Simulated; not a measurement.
# Random alloy of the diamond Si-Ge line, x = 0.875 (64 atoms), relaxed: mesh and functional compared

Which bonds does the relaxation leave, and how do the Kohn-Sham gap, forces and pressure change with k-mesh and functional?

Calculated with an electronic-structure code: Kohn-Sham DFT, PBE, PAW (set soft_2), plane waves; cutoff 420 eV, Γ point, fermi-dirac smearing of 0.025 eV.

In doubt: the hybrid run may have settled on a false gap or state (in some of the runs), so the values of those runs are not to be relied on; a hybrid run on one k-point (in some of the runs), which bears on gaps, levels and energies.

**The cell**

The cell holds 64 atoms: 56 Ge and 8 Si. Its edges and angles: a = 11.447 Å, b = 11.447 Å, c = 11.447 Å, α = 90.0°, β = 90.0°, γ = 90.0°. It derives from Si (diamond Si-Ge) and Ge, repeated 2×2×2. Diamond Si-Ge: 64 atoms, 56 of 64 Si sites given to Ge at random, cell and internal coordinates interpolated linearly between the end members (Vegard's rule); not relaxed, displaced by a Gaussian of 0.02 Å. Lattice constants are starting values near those of PBE.

Cell and atoms were relaxed with PBE. The walk converged after 8 steps by the program's count, with a largest force component of 0.00968 eV/Å; it began at an r.m.s. force component of 0.31 eV/Å. The edges went from 11.447, 11.447, 11.447 to 11.609, 11.616, 11.486 Å, and the volume from 23.438 to 24.182 Å³ an atom (+3.2 %).

The input of the reference single point:

```yaml
crystal:
  lattice:
    - [11.60753, -0.18393, 0.09498]
    - [-0.18393, 11.61386, 0.1082]
    - [0.09498, 0.1082, 11.48504]
  atoms:
    - { symbol: Ge, position: [0.00211, 0.00033, 0.99845] }
    - { symbol: Ge, position: [0.12181, 0.12622, 0.12999] }
    - { symbol: Si, position: [0.00165, 0.25035, 0.24828] }
    - { symbol: Ge, position: [0.12436, 0.36856, 0.37748] }
    [... 58 atom lines left out ...]
    - { symbol: Ge, position: [0.74906, 0.75353, 0.49567] }
    - { symbol: Ge, position: [0.87417, 0.87511, 0.62782] }
kpoints:
  mp_grid: { grid: [1, 1, 1] }
hamiltonian:
  xc: pbe
scf:
  occupations: { method: fermi_dirac, width: 0.025 }
output:
  forces: true
  stress: true
  populations: true
  dos:
    method: { smearing: { sigma: 0.08 } }
    de: 0.05
    projected: { site_lists: { Ge: [Ge], Si: [Si] } }
  eigenvalues: true
  write_density: true
  write_potential: true
  volumetric_format: npy
```

**Bonds after relaxation**

Bonds by pair of elements; cutoffs follow the first minimum of g(r), held within bounds set by covalent radii, and pairs that aren't listed don't count as bonded:

```csv
pair A-B,cutoff (Å),bonds,mean length (Å),spread (Å),shortest (Å),B about A,A about B
Ge-Ge,2.93,98,2.52,0.01,2.50,3.5,3.5
Ge-Si,2.88,28,2.47,0.01,2.45,0.5,3.5
Si-Si,2.83,2,2.42,0.003,2.42,0.5,0.5
```

How many atoms have how many bonded neighbours:

```csv
element,mean,4
Ge,4,56
Si,4,8
```

**Levels of theory**

Single points at the relaxed geometry:

```
functional  k-mesh  Kohn-Sham gap (eV)  pressure (GPa)  r.m.s. force component (eV/Å)  SCF cycles     time
       PBE   1×1×1               0.225           -0.01                          0.005          10     34 s
       PBE   2×2×2             0.095 †           -1.85                          0.190           9  5.5 min
    r2SCAN   1×1×1             0.009 †           -3.42                          0.074          12     90 s
    PBEsol   1×1×1               0.210           -2.52                          0.018          10     32 s
```

The gap is that between the highest filled and lowest empty Kohn-Sham level on the run's k-points; † or a dash marks runs with no clear gap, where levels at the Fermi energy are far from full or empty or nearly touch. Cutoffs: 420 eV for PBE and PBEsol; 500 eV for r2SCAN. Times come from shared hosts and are rough.

**Findings**

The Kohn-Sham gap is 0.23 eV with PBE on the 1×1×1 mesh, and the denser mesh shows no clear gap. On the reference's mesh the gap changes with PBEsol by -0.01 eV. Against the reference the pressure changes with r2SCAN by -3.4 GPa and PBEsol by -2.5 GPa; a negative change means a smaller volume than PBE would take. The denser mesh moves the energy by -108.1 meV/atom and the pressure by -1.85 GPa, so the reference mesh, on which the relaxation ran, isn't converged. On it the r.m.s. force component is 0.190 eV/Å against 0.005, so the geometry is at rest on the reference mesh alone.

Limits: 1 converged run is left out of the tables as doubtful: HSE06 on 1×1×1 (the hybrid may have settled on a false gap or state). All single points share the geometry relaxed with PBE. One random arrangement of the atoms on their sites. In some runs the program notes that it cut back its work space to fit the memory limit. Spin–orbit coupling is left out; it splits the top valence bands of compounds with Ge, As, Se, Sb or Te and narrows their gaps.

Measured cost of this study's runs, whether or not they are used above (SiGe7, 64 atoms), all on 4 threads of Arm Neoverse V1, shared host:

| run | level | k-mesh | cutoff | wall time |
| --- | --- | --- | --- | --- |
| SCF | PBE | 1×1×1 | 420 eV | 21 s |
| cell relaxation | PBE | 1×1×1 | 420 eV | 3.2 min |
| SCF and DOS | PBE | 1×1×1 | 420 eV | 34 s |
| SCF and DOS | PBE | 2×2×2 | 420 eV | 5.5 min |
| SCF and DOS | HSE06 | 1×1×1 | 420 eV | 14 min |
| SCF and DOS | r2SCAN | 1×1×1 | 500 eV | 90 s |
| SCF and DOS | PBEsol | 1×1×1 | 420 eV | 32 s |

[Logs are printed without paths, hosts, clocks, repeated set-up lines and the standing remarks that a program may print on its own settings, such as how far it seeks lower states.]

[Hosts, paths, dates, database ids (printed as entryN), source tags and the programs' standing remarks are cut or masked in the printed files.]
